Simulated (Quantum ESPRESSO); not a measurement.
# 1T-SnSSe, 1 layer, stepped through biaxial strain, part 3 of 7

Wanted: a table for 1T-SnSSe, 1 layer against biaxial strain, and what can be fitted to it.

Quantum ESPRESSO 7.5; plane-wave DFT, PBE, GBRV ultrasoft pseudopotentials.

So far. Step 2 (Relaxing cell and ions of the reference):  The last row is no step: it is a fresh SCF in the final cell with a new plane-wave basis, +5 meV from the row before. Step 3 (Relaxing the ions, -4 %): The relaxation lowers the energy by 9 meV an atom.

**4. SCF with pw.x, -4 %**

The self-consistent run of this member.

m0.scf.in reads:

```
&control
  prefix = 'm0.scf'
  outdir = './out'
  pseudo_dir = './pseudo'
  calculation = 'scf'
  tprnfor = .true.
  tefield = .true.
  dipfield = .true.
/
&system
  ibrav = 0
  nat = 3
  ntyp = 3
  ecutwfc = 40
  ecutrho = 200
  occupations = 'smearing'
  smearing = 'fd'
  degauss = 0.002
  edir = 3
  emaxpos = 0.97
  eopreg = 0.04
  eamp = 0.0
  nbnd = 17
/
&electrons
  conv_thr = 1e-09
  mixing_beta = 0.4
  electron_maxstep = 120
  mixing_mode = 'plain'
/
ATOMIC_SPECIES
  Se  78.9710  se_pbe_v1.uspp.F.UPF
  Sn  118.7100  sn_pbe_v1.4.uspp.F.UPF
  S   32.0600  s_pbe_v1.4.uspp.F.UPF
CELL_PARAMETERS angstrom
  3.61141231776000 0.00000000000000 0.00000000000000
  -1.80570615840000 3.12757481088000 0.00000000000000
  0.00000000000000 0.00000000000000 17.04787102000000
ATOMIC_POSITIONS crystal
  Se  0.666666666700 0.333333333300 0.407488594400
  Sn  0.000000000000 0.000000000000 0.505624506800
  S   0.333333333300 0.666666666700 0.594483643200
K_POINTS automatic
  12 12 1 0 0 0
```

Launch:

```
> OMP_NUM_THREADS=1 mpirun -n 4 pw.x -nk 4 -in m0.scf.in > m0.scf.out
```

The log of the run:

```text
[banner, memory and clock lines left out]
Program PWSCF v.7.5 starts
[citation notice left out]

[...]
bravais-lattice index     =            0
     lattice parameter (alat)  =       6.8246  a.u.
     unit-cell volume          =    1299.4259 (a.u.)^3
     number of atoms/cell      =            3
     number of atomic types    =            3
     number of electrons       =        26.00
     number of Kohn-Sham states=           17
     kinetic-energy cutoff     =      40.0000  Ry
     charge density cutoff     =     200.0000  Ry
     scf convergence threshold =      1.0E-09
     mixing beta               =       0.4000
     number of iterations used =            8  plain     mixing
     Exchange-correlation=  SLA  PW   PBX  PBC
                           (   1   4   3   4   0   0   0)

[...]
PseudoPot. # 1 for Se read from file:
     ./pseudo/se_pbe_v1.uspp.F.UPF
     Pseudo is Ultrasoft + core correction, Zval =  6.0
     Generated by new atomic code, or converted to UPF format
     Using radial grid of  877 points,  6 beta functions with:
                l(1) =   0
                l(2) =   0
                l(3) =   1
                l(4) =   1
                l(5) =   2
                l(6) =   2
     Q(r) pseudized with  8 coefficients,  rinner =    1.300   1.300   1.300
                                                       1.300   1.300

     PseudoPot. # 2 for Sn read from file:
     ./pseudo/sn_pbe_v1.4.uspp.F.UPF
     Pseudo is Ultrasoft + core correction, Zval = 14.0
     Generated by new atomic code, or converted to UPF format
     Using radial grid of  891 points,  6 beta functions with:
                l(1) =   0
                l(2) =   0
                l(3) =   1
                l(4) =   1
                l(5) =   2
                l(6) =   2
     Q(r) pseudized with  8 coefficients,  rinner =    1.350   1.350   1.350
                                                       1.350   1.350

     PseudoPot. # 3 for S  read from file:
     ./pseudo/s_pbe_v1.4.uspp.F.UPF
     Pseudo is Ultrasoft + core correction, Zval =  6.0
     Generated by new atomic code, or converted to UPF format
     Using radial grid of  907 points,  6 beta functions with:
                l(1) =   0
                l(2) =   0
                l(3) =   1
                l(4) =   1
                l(5) =   2
                l(6) =   2
     Q(r) pseudized with  8 coefficients,  rinner =    1.300   1.300   1.300
                                                       1.300   1.300

     atomic species   valence    mass     pseudopotential
     Se                6.00    78.97100     Se( 1.00)
     Sn               14.00   118.71000     Sn( 1.00)
     S                 6.00    32.06000     S ( 1.00)

     No symmetry found

[...]
number of k points=    74  Fermi-Dirac smearing, width (Ry)=  0.0020
[...]
Dense  grid:    62161 G-vectors     FFT dimensions: (  32,  32, 150)

     Smooth grid:    44487 G-vectors     FFT dimensions: (  27,  27, 135)

     Initial potential from superposition of free atoms

     starting charge      24.9998, renormalised to      26.0000

     negative rho (up, down):  1.603E-04 0.000E+00

     Adding external electric field

     Computed dipole along edir(3) :
        Dipole                0.0716 Ry au,          0.1820 Debye
        Dipole field          0.0007 Ry au,

        Potential amp.       -0.0428 Ry
        Total length         30.9272 bohr

     Starting wfcs are   17 randomized atomic wfcs

     per-process dynamical memory:    69.0 Mb

     Self-consistent Calculation

     iteration #  1     ecut=    40.00 Ry     beta= 0.40
     Davidson diagonalization with overlap
     ethr =  1.00E-02,  avg # of iterations =  3.0

     negative rho (up, down):  6.794E-05 0.000E+00

     Adding external electric field

     Computed dipole along edir(3) :
        Dipole               -0.1802 Ry au,         -0.4581 Debye
        Dipole field         -0.0017 Ry au,

        Potential amp.        0.1078 Ry
        Total length         30.9272 bohr

     total energy              =    -226.91893915 Ry
     estimated scf accuracy    <       0.47892462 Ry

     iteration #  2     ecut=    40.00 Ry     beta= 0.40
[...]
negative rho (up, down):  9.543E-05 0.000E+00

[...]
Dipole                0.2673 Ry au,          0.6794 Debye
[...]
total energy              =    -226.96335924 Ry
     estimated scf accuracy    <       0.14693123 Ry

     iteration #  3     ecut=    40.00 Ry     beta= 0.40
[...]
negative rho (up, down):  1.153E-04 0.000E+00

[...]
Dipole               -0.1149 Ry au,         -0.2921 Debye
[...]
total energy              =    -226.95809253 Ry
     estimated scf accuracy    <       0.34510296 Ry

     iteration #  4     ecut=    40.00 Ry     beta= 0.40
[...]
negative rho (up, down):  1.412E-04 0.000E+00

[...]
Dipole               -0.0490 Ry au,         -0.1246 Debye
[...]
total energy              =    -227.00141254 Ry
     estimated scf accuracy    <       0.02246626 Ry

     iteration #  5     ecut=    40.00 Ry     beta= 0.40
[...]
negative rho (up, down):  1.753E-04 0.000E+00

[...]
Dipole               -0.0338 Ry au,         -0.0859 Debye
[...]
total energy              =    -227.00309162 Ry
     estimated scf accuracy    <       0.00170945 Ry

     iteration #  6     ecut=    40.00 Ry     beta= 0.40
[...]
c_bands:  1 eigenvalues not converged
[...]
negative rho (up, down):  1.844E-04 0.000E+00

[...]
Dipole               -0.0441 Ry au,         -0.1120 Debye
[...]
total energy              =    -227.00335449 Ry
     estimated scf accuracy    <       0.00053551 Ry

[...]
iteration #  9     ecut=    40.00 Ry     beta= 0.40
[...]
negative rho (up, down):  1.907E-04 0.000E+00

[...]
Dipole               -0.0411 Ry au,         -0.1044 Debye
[...]
total energy              =    -227.00349015 Ry
     estimated scf accuracy    <       0.00000090 Ry

     iteration # 10     ecut=    40.00 Ry     beta= 0.40
[...]
negative rho (up, down):  1.913E-04 0.000E+00

[...]
Dipole               -0.0410 Ry au,         -0.1043 Debye
[...]
total energy              =    -227.00349036 Ry
     estimated scf accuracy    <       0.00000004 Ry

     iteration # 11     ecut=    40.00 Ry     beta= 0.40
[...]
negative rho (up, down):  1.917E-04 0.000E+00

[...]
Dipole               -0.0411 Ry au,         -0.1044 Debye
[...]
total energy              =    -227.00349046 Ry
     estimated scf accuracy    <       0.00000001 Ry

     iteration # 12     ecut=    40.00 Ry     beta= 0.40
[...]
negative rho (up, down):  1.922E-04 0.000E+00

[...]
Dipole               -0.0411 Ry au,         -0.1044 Debye
[...]
End of self-consistent calculation

          k = 0.0000 0.0000 0.0000 (  5513 PWs)   bands (ev):

   -22.4389 -22.4389 -22.3789 -22.3559 -22.3559 -15.2256 -13.6892  -7.1157
    -2.8873  -1.9355  -1.9355  -0.8731  -0.8731   0.9330   2.5866   4.0249
     4.0249

          k = 0.0000 0.0962 0.0000 (  5510 PWs)   bands (ev):

   -22.4423 -22.4337 -22.3756 -22.3601 -22.3564 -15.1451 -13.6254  -7.1030
    -2.8454  -2.4683  -2.0850  -1.4184  -0.9211   1.2674   3.0335   3.7296
     4.1921

[...]
the Fermi energy is    -0.5616 ev

!    total energy              =    -227.00349047 Ry
     estimated scf accuracy    <          2.9E-10 Ry
     smearing contrib. (-TS)   =      -0.00000002 Ry
     internal energy E=F+TS    =    -227.00349045 Ry

     The total energy is F=E-TS. E is the sum of the following terms:
     one-electron contribution =    -699.58476143 Ry
     hartree contribution      =     357.30649539 Ry
     xc contribution           =     -81.27275511 Ry
     ewald contribution        =     196.54751437 Ry
     electric field correction =       0.00001632 Ry

     convergence has been achieved in  12 iterations

     negative rho (up, down):  1.922E-04 0.000E+00

     Forces acting on atoms (cartesian axes, Ry/au):

     atom    1 type  1   force =     0.00000054    0.00000071   -0.00023552
     atom    2 type  2   force =    -0.00000114   -0.00000145    0.00036384
     atom    3 type  3   force =     0.00000060    0.00000074   -0.00012832

     Total force =     0.000452     Total SCF correction =     0.000051
     SCF correction compared to forces is large: reduce conv_thr to get better values

[...]
```

The job ended after 55 s (4 MPI ranks of Arm Neoverse V1, shared host; peak memory 0.56 GiB; 3.7 min of CPU time).

Read from the output:

* free energy: -3088.5398 eV
* Fermi energy: -0.5616 eV
* dipole along the normal: -0.02174 e·Å
* valence top, on the run's zero: -0.8731 eV
* conduction bottom, on the run's zero: -0.2502 eV
* gap by band count: 0.6229 eV

**5. Electrostatic potential, -4 %**

plot_num = 11 writes the bare and Hartree potential, from which vacuum levels or, in a crystal, the mean potential are read.

m0.pot.in reads:

```
&inputpp
  prefix = 'm0.scf'
  outdir = './out'
  filplot = 'm0.pot.dat'
  plot_num = 11
/
```

Launch:

```
> OMP_NUM_THREADS=1 mpirun -n 4 pp.x -in m0.pot.in > m0.pot.out
```

The log of the run:

```text
[banner, memory and clock lines left out]
Program POST-PROC v.7.5 starts

          URL

     ./out/m0.scf.save/

     IMPORTANT: XC functional enforced from input :
     Exchange-correlation= PBE
                           (   1   4   3   4   0   0   0)
     Any further DFT definition will be discarded
     Please, verify this is what you really want

     negative rho (up, down):  1.922E-04 0.000E+00

     Adding external electric field

     Computed dipole along edir(3) :
        Dipole               -0.0411 Ry au,         -0.1044 Debye
        Dipole field         -0.0004 Ry au,

        Potential amp.        0.0246 Ry
        Total length         30.9272 bohr

     Calling punch_plot, plot_num =  11

     Adding external electric field

     Computed dipole along edir(3) :
        Dipole               -0.0411 Ry au,         -0.1044 Debye
        Dipole field         -0.0004 Ry au,

        Potential amp.        0.0246 Ry
        Total length         30.9272 bohr

     Writing data to file  m0.pot.dat
     Message from routine chdens:
     namelist plot not found or invalid, exiting
```

It took 1.1 s on 4 MPI ranks; peak memory 0.09 GiB.

Read from the output:

```
slope of the potential above                                          : 1.14e-4 eV/Å
upper vacuum line continued to the top atoms, over the valence top    : 5.822 eV
slope of the potential below                                          : -5.37e-5 eV/Å
lower vacuum line continued to the bottom atoms, over the valence top : 5.474 eV
vacuum level at the upper face over the valence top of the mesh       : 5.822 eV
vacuum level at the lower face over the valence top of the mesh       : 5.474 eV
```

Electrostatic potential energy of an electron, with the sawtooth; zero at the highest filled level of the SCF mesh. Table of potential energy, planar mean by z:

| z (Å) | potential energy, planar mean (eV) |
| --- | --- |
| 0.0 | 5.56 |
| 0.5 | 5.47 |
| 1.0 | 5.47 |
| 1.5 | 5.47 |
| 2.0 | 5.47 |
| 2.5 | 5.47 |
| 3.0 | 5.47 |
| 3.5 | 5.47 |
| 4.0 | 5.47 |
| 4.5 | 5.44 |
| 5.0 | 5.34 |
| 5.5 | 4.87 |
| 6.0 | 2.79 |
| 6.5 | -5.56 |
| 7.0 | -12.4 |
| 7.5 | -5.75 |
| 8.0 | -6.74 |
| 8.5 | -13.0 |
| 9.0 | -10.4 |
| 9.5 | -5.25 |
| 10.0 | -9.48 |
| 10.5 | -4.95 |
| 11.0 | 3.12 |
| 11.5 | 5.26 |
| 12.0 | 5.70 |
| 12.5 | 5.80 |
| 13.0 | 5.82 |
| 13.5 | 5.82 |
| 14.0 | 5.82 |
| 14.5 | 5.82 |
| 15.0 | 5.82 |
| 15.5 | 5.82 |
| 16.0 | 5.82 |
| 16.5 | 5.82 |

(Continued in part 4 of 7.)

[Logs are printed without paths, hosts, clocks, repeated set-up lines and the standing remarks that a program may print on its own settings, such as how far it seeks lower states.]

[Hosts, paths, dates, database ids (printed as entryN), source tags and the programs' standing remarks are cut or masked in the printed files.]

[Maps of the electrostatic potential energy from the unnamed code leave out the sawtooth potential of an applied field or a dipole correction, so their vacuum need not be flat; planar profiles and work functions include it.]
